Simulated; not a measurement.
# The I–V curve of a HfN/WSe2/NbC junction, part 5 of 5

Aim: the current through HfN/WSe2/NbC at finite bias, with the potential solved under that bias. The lower electrode is HfN rock salt(111), the upper one NbC rock salt(111); the barrier is WSe2 3R layers (two layers in the relaxed core). In the first transport cell, after relaxation, the nearest pair of electrode and barrier is N–Se at 3.48 Å, at a slant, too long for a bond, at the lower face and Nb–Se at 2.64 Å, along the normal, at the upper one. A gap without bonds adds to the barrier. All share a net of side 3.3 Å, which strains the lower electrode by +3.0 %, the upper one by +3.7 % and the barrier by +0.0 %, against typed lattice constants near PBE's. The first steps treat the bulk electrodes alone.

PBE+D3(BJ) DFT, plane waves, PAW files (the session's first sound run).

So far, transmission at the Fermi level (a spin, zone mean): step 6 (transmission over a wide range of energy) 3.1e-5.

## 7. A repeat with changed settings

This step: LDA DFT, plane waves, PAW files; current against voltage, self-consistent between two reservoirs; changed: hamiltonian.xc = "lda", magnetization = null, scf.convergence.dr2_threshold = 1e-06.

System of this step: HfN/WSe2/NbC. The cell holds 43 atoms: 9 N, 8 Hf, 6 Se, 3 W, 9 Nb and 8 C. Its edges and angles: a = 3.300 Å, b = 3.300 Å, c = 74.951 Å, α = 90.0°, β = 90.0°, γ = 120.0°. Regions: left electrode, 17 atoms (9 N and 8 Hf); barrier, 9 atoms (6 Se and 3 W); right electrode, 17 atoms (9 Nb and 8 C). Vacuum lies along c.

This run repeats an earlier one, its twin (the current run, 9 atomic planes between the electrodes), with two settings changed (hamiltonian.xc, scf.convergence.dr2_threshold; files written aside). It is meant to test how much rests on the functional and whether the numerical route changes the result or only the time. Where the input is shown as a difference, that is against the step before, not the twin.

Contents of input.yaml:

```yaml
crystal:
  lattice:
    - [3.3, 0.0, 0.0]
    - [-1.65, 2.8578838325, 0.0]
    - [0.0, 0.0, 74.9512097226]
  atoms:
    - { symbol: "N", position: [0.0, 0.0, 0.0933940896] }
    - { symbol: Hf, position: [0.33333333, 0.66666667, 0.1103379877] }
    - { symbol: "N", position: [0.66666667, 0.33333333, 0.1272818858] }
    - { symbol: Hf, position: [0.0, 0.0, 0.1442257839] }
    - { symbol: "N", position: [0.33333333, 0.66666667, 0.161169682] }
    - { symbol: Hf, position: [0.66666667, 0.33333333, 0.1781135801] }
    - { symbol: "N", position: [0.0, 0.0, 0.1950574782] }
    - { symbol: Hf, position: [0.33333333, 0.66666667, 0.2120013763] }
    - { symbol: "N", position: [0.66666667, 0.33333333, 0.2289452744] }
    - { symbol: Hf, position: [0.0, 0.0, 0.2458891725] }
    - { symbol: "N", position: [0.33333333, 0.66666667, 0.2628330706] }
    - { symbol: Hf, position: [0.66666667, 0.33333333, 0.2797769687] }
    - { symbol: "N", position: [0.0, 0.0, 0.2967208668] }
    - { symbol: Hf, position: [0.33333333, 0.66666667, 0.3136647649] }
    - { symbol: "N", position: [0.66666667, 0.33333333, 0.330608663] }
    - { symbol: Hf, position: [0.0, 0.0, 0.3475525611] }
    - { symbol: "N", position: [0.33333333, 0.66666667, 0.3573633246] }
    - { symbol: Se, position: [0.66666667, 0.33333333, 0.3962398371] }
    - { symbol: W, position: [0.33333333, 0.66666667, 0.4186335644] }
    - { symbol: Se, position: [0.66666667, 0.33333333, 0.4409711826] }
    - { symbol: Se, position: [0.33333333, 0.66666667, 0.4809870711] }
    - { symbol: W, position: [0.0, 0.0, 0.5033205551] }
    - { symbol: Se, position: [0.33333333, 0.66666667, 0.5256581733] }
    - { symbol: Se, position: [0.0, 0.0, 0.5656740618] }
    - { symbol: W, position: [0.66666667, 0.33333333, 0.5880075458] }
    - { symbol: Se, position: [0.0, 0.0, 0.6106611025] }
    - { symbol: Nb, position: [0.0, 0.0, 0.6458502586] }
    - { symbol: C, position: [0.33333333, 0.66666667, 0.6582539544] }
    - { symbol: Nb, position: [0.66666667, 0.33333333, 0.6748107515] }
    - { symbol: C, position: [0.0, 0.0, 0.6913675485] }
    - { symbol: Nb, position: [0.33333333, 0.66666667, 0.7079243456] }
    - { symbol: C, position: [0.66666667, 0.33333333, 0.7244811427] }
    - { symbol: Nb, position: [0.0, 0.0, 0.7410379397] }
    - { symbol: C, position: [0.33333333, 0.66666667, 0.7575947368] }
    - { symbol: Nb, position: [0.66666667, 0.33333333, 0.7741515338] }
    - { symbol: C, position: [0.0, 0.0, 0.7907083309] }
    - { symbol: Nb, position: [0.33333333, 0.66666667, 0.807265128] }
    - { symbol: C, position: [0.66666667, 0.33333333, 0.823821925] }
    - { symbol: Nb, position: [0.0, 0.0, 0.8403787221] }
    - { symbol: C, position: [0.33333333, 0.66666667, 0.8569355192] }
    - { symbol: Nb, position: [0.66666667, 0.33333333, 0.8734923162] }
    - { symbol: C, position: [0.0, 0.0, 0.8900491133] }
    - { symbol: Nb, position: [0.33333333, 0.66666667, 0.9066059104] }
kpoints:
  mp_grid: { grid: [12, 12, 1] }
scf:
  occupations: { method: fermi_dirac, width: 0.1 }
  max_iter: 150
  convergence: { dr2_threshold: 1.0e-06 }
hamiltonian:
  xc: lda
output:
  current_voltage:
    bias: [0.2, 0.5, -0.2, -0.5]
    kmesh: [18, 18]
    leads: [[7, 9], [34, 36]]
    electrode_ends: [16, 26]
  write_potential: true
  write_density: true
  volumetric_format: npy
```

Command:

```console
dft run input.yaml --threads 4 --pin off --max-ram 16384MiB --backend cpu --events-out ev --progress --plain --runs-dir out
```

Numbers of over 12 decimals in the logs are rounded to 6 here.

Output:

```text
Engine: dft, aarch64-unknown-linux-gnu
Pseudopotentials: kind: paw
Pseudopotential: N, paw, valence charge 5, recommended cutoff 420 eV (normal), N.paw
Pseudopotential: Hf, paw, valence charge 26, recommended cutoff 420 eV (normal), Hf.paw
Pseudopotential: Se, paw, valence charge 16, recommended cutoff 420 eV (normal), Se.paw
Pseudopotential: W, paw, valence charge 14, recommended cutoff 420 eV (normal), W.paw
Pseudopotential: Nb, paw, valence charge 13, recommended cutoff 420 eV (normal), Nb.paw
Pseudopotential: C, paw, valence charge 4, recommended cutoff 420 eV (normal), C.paw
Functional definition: SPW92
  exchange = slater_x
  correlation = pw_c
Crystal: 43 atoms, lattice volume = 706.866 Å³
Basis set: ecut = 420 eV, 14087 PW (Γ)
Bands: 324, of which v1, the nominal top of the filled ones, is band 270 counted from 1 (269 counted from 0)
Symmetry: 6 space group operations
Space group: P3m1 (ITA 156), of the structure as read, at distance tolerance 8.9e-5 Å
k-points: 19 of 144 (time reversal used)
Non-local potential: N, projectors of the file, l = 0: 2, l = 1: 2, l = 2: 1
Non-local potential: Hf, projectors of the file, l = 0: 3, l = 1: 2, l = 2: 2, l = 3: 3
Non-local potential: Se, projectors of the file, l = 0: 2, l = 1: 2, l = 2: 3, l = 3: 1
Non-local potential: W, projectors of the file, l = 0: 3, l = 1: 2, l = 2: 2, l = 3: 1
Non-local potential: Nb, projectors of the file, l = 0: 3, l = 1: 2, l = 2: 2, l = 3: 1
Non-local potential: C, projectors of the file, l = 0: 2, l = 1: 2, l = 2: 1
PAW form: soft (Blöchl's): semilocal exchange-correlation on the pseudo side does not see the compensation charge
PAW frozen core: N, regenerated for the run's functional, and the local potential with it (the file was generated under x = pbe(κ = 0.804, μ = 0.219515), c = pbe(β = 0.066725))
PAW frozen core: Hf, regenerated for the run's functional, and the local potential with it (the file was generated under x = pbe(κ = 0.804, μ = 0.219515), c = pbe(β = 0.066725))
PAW frozen core: Se, regenerated for the run's functional, and the local potential with it (the file was generated under x = pbe(κ = 0.804, μ = 0.219515), c = pbe(β = 0.066725))
PAW frozen core: W, regenerated for the run's functional, and the local potential with it (the file was generated under x = pbe(κ = 0.804, μ = 0.219515), c = pbe(β = 0.066725))
PAW frozen core: Nb, regenerated for the run's functional, and the local potential with it (the file was generated under x = pbe(κ = 0.804, μ = 0.219515), c = pbe(β = 0.066725))
PAW frozen core: C, regenerated for the run's functional, and the local potential with it (the file was generated under x = pbe(κ = 0.804, μ = 0.219515), c = pbe(β = 0.066725))
PAW one-centre angular grid: N, 110 points (default); XC on 64 Gauss nodes
PAW one-centre angular grid: Hf, 590 points (default); XC on 64 Gauss nodes
[...]
Functional: x = slater, c = lda
SCF iter   1: F=—  HF=-231840.725423 eV  |F-HF|=—  |Δ(HF+E_count)|=         —  Δρ=2.92e-2  dr2=2.91e3  ethr=1.77e-3  ⟨swp⟩=7.1  Hψ=24239  notcnv=0  defer=17
preconditioner: auto → LDOS  [metal: Δε(μ)=0.013 eV  Ē_g=10.814 eV  σ=0.100 eV  W_gap=0.03  n_scr=260 (ndim 8)  ℏωp=25.0 eV  f_vac=0.163  D(μ)=12.90/eV (n_scr^D=42)  β→1.0]
SCF iter   2: F=—  HF=-231838.026959 eV  |F-HF|=—  |Δ(HF+E_count)|=    2.70e0  Δρ=4.57e-2  dr2=4.91e2  ethr=1.77e-3  ⟨swp⟩=3.1  Hψ=9316  notcnv=0  defer=164
SCF iter   3: F=—  HF=-231835.705283 eV  |F-HF|=—  |Δ(HF+E_count)|=    2.32e0  Δρ=1.16e-2  dr2=2.04e1  ethr=1.77e-3  ⟨swp⟩=2.6  Hψ=9262  notcnv=0  defer=155
SCF iter   4: F=—  HF=-231835.432424 eV  |F-HF|=—  |Δ(HF+E_count)|=   2.73e-1  Δρ=4.20e-3  dr2=1.92e0  ethr=1.77e-3  ⟨swp⟩=2.4  Hψ=7649  notcnv=0  defer=155
SCF iter   5: F=—  HF=-231835.619564 eV  |F-HF|=—  |Δ(HF+E_count)|=   1.87e-1  Δρ=5.88e-3  dr2=2.99e0  ethr=3.55e-4  ⟨swp⟩=3.4  Hψ=10765  notcnv=0  defer=182
SCF iter   6: F=—  HF=-231835.369523 eV  |F-HF|=—  |Δ(HF+E_count)|=   2.50e-1  Δρ=1.63e-3  dr2=1.65e-1  ethr=3.55e-4  ⟨swp⟩=3.1  Hψ=9856  notcnv=0  defer=181
SCF iter   7: F=—  HF=-231835.372944 eV  |F-HF|=—  |Δ(HF+E_count)|=   3.42e-3  Δρ=1.47e-3  dr2=1.09e-1  ethr=3.05e-5  ⟨swp⟩=2.6  Hψ=9652  notcnv=0  defer=165
SCF iter   8: F=—  HF=-231835.366154 eV  |F-HF|=—  |Δ(HF+E_count)|=   6.79e-3  Δρ=4.89e-4  dr2=4.61e-2  ethr=2.01e-5  ⟨swp⟩=2.4  Hψ=7666  notcnv=0  defer=165
SCF iter   9: F=—  HF=-231835.365728 eV  |F-HF|=—  |Δ(HF+E_count)|=   4.25e-4  Δρ=1.85e-4  dr2=7.89e-3  ethr=8.54e-6  ⟨swp⟩=1.7  Hψ=6906  notcnv=0  defer=165
SCF iter  10: F=—  HF=-231835.365713 eV  |F-HF|=—  |Δ(HF+E_count)|=   1.53e-5  Δρ=6.77e-5  dr2=2.73e-4  ethr=1.46e-6  ⟨swp⟩=2.0  Hψ=7906  notcnv=0  defer=165
SCF iter  11: F=—  HF=-231835.365663 eV  |F-HF|=—  |Δ(HF+E_count)|=   4.97e-5  Δρ=3.43e-5  dr2=8.05e-5  ethr=5.06e-8  ⟨swp⟩=2.5  Hψ=9094  notcnv=0  defer=164
SCF iter  12: F=—  HF=-231835.365663 eV  |F-HF|=—  |Δ(HF+E_count)|=   4.55e-8  Δρ=1.52e-5  dr2=1.34e-5  ethr=1.49e-8  ⟨swp⟩=2.3  Hψ=7444  notcnv=0  defer=163
SCF iter  13: F=—  HF=-231835.365664 eV  |F-HF|=—  |Δ(HF+E_count)|=   6.92e-8  Δρ=7.08e-6  dr2=2.05e-6  ethr=2.48e-9  ⟨swp⟩=2.4  Hψ=8925  notcnv=0  defer=163
SCF iter  14: F=-231835.365663 eV  HF=-231835.365664 eV  |F-HF|=1.65e-7  |Δ(HF+E_count)|=   8.68e-8  Δρ=2.84e-6  dr2=2.80e-7  ethr=1.85e-10  ⟨swp⟩=17.8  Hψ=26046  notcnv=0
SCF 1 converged in 14 iterations: F = -231835.365663 eV  dr2 = 2.80e-7
[...]
bias +0 V, iteration  1: dr2 2.13e-2 eV, mean Fermi level 13.3787 eV
bias +0 V, iteration  2: dr2 4.24e-3 eV, mean Fermi level 13.3782 eV
bias +0 V, iteration  3: dr2 9.06e-4 eV, mean Fermi level 13.3801 eV
bias +0 V, iteration  4: dr2 7.83e-4 eV, mean Fermi level 13.3798 eV
bias +0 V, iteration  5: dr2 9.47e-5 eV, mean Fermi level 13.3803 eV
bias +0 V, iteration  6: dr2 3.33e-5 eV, mean Fermi level 13.3807 eV
bias +0 V, iteration  7: dr2 1.60e-6 eV, mean Fermi level 13.3808 eV
bias +0 V, iteration  8: dr2 3.25e-7 eV, mean Fermi level 13.3809 eV
[...]
bias -0.5 V, iteration 10: dr2 2.28e-5 eV, mean Fermi level 13.3791 eV
bias -0.5 V, iteration 11: dr2 8.15e-6 eV, mean Fermi level 13.3791 eV
bias -0.5 V, iteration 12: dr2 1.62e-6 eV, mean Fermi level 13.3790 eV
bias -0.5 V, iteration 13: dr2 7.66e-7 eV, mean Fermi level 13.3790 eV
transmission: 227 of 2257 steps passed
transmission: 455 of 2257 steps passed
[...]
transmission: 452 of 2257 steps passed
```

Wall time 76 min (4 threads of Arm Neoverse V1, shared host); peak memory 7.7 GiB.

The run was cut off at the time limit after its SCF loop had closed; no result of it is taken.

## 8. What came out

```yaml
conductance_at_zero_bias: 2.8e10 S/m²
current_density_at_minus_0p5_v: -1.6e10 A/m²
current_density_at_minus_0p2_v: -6.2e9 A/m²
current_density_at_plus_0p2_v: 5.5e9 A/m²
current_density_at_plus_0p5_v: 1.6e10 A/m²
```

At 0.5 V the junction carries 1.6e10 A/m². Against the linear law (zero-bias conductance times bias) the currents are 1.1 (-0.5 V), 1.1 (-0.2 V), 0.99 (+0.2 V) and 1.1 (+0.5 V) times as large. At the Fermi level the layers of the barrier in the wide-window run (9 planes) hold from 0.0053 to 0.28 states an eV and atom. The forward current is 0.89 times the reverse one at ±0.2 V and 1.0 times the reverse one at ±0.5 V. On every other mesh point the current differs by up to 14 %, and the leads' misfit reaches 73 meV; ratios near 1 within such errors aren't resolved. At -0.5 V, -0.2 V, +0.2 V and +0.5 V states bound at the junction, filled by the side they lie on, hold more charge than the bias moved, so the potential there rests on that rule. Between 99 and 99 % of the bias drops across the junction. No spin-orbit coupling, phonons, disorder or image charges enter; the interfaces are ordered, one cell wide and lattice-matched by strain. Semilocal gaps are too small, which can bring a band edge of the barrier nearer to the Fermi level than it is.

[Logs are printed without paths, hosts, clocks, repeated set-up lines and the standing remarks that a program may print on its own settings, such as how far it seeks lower states.]

[Hosts, paths, dates, database ids (printed as entryN), source tags and the programs' standing remarks are cut or masked in the printed files.]
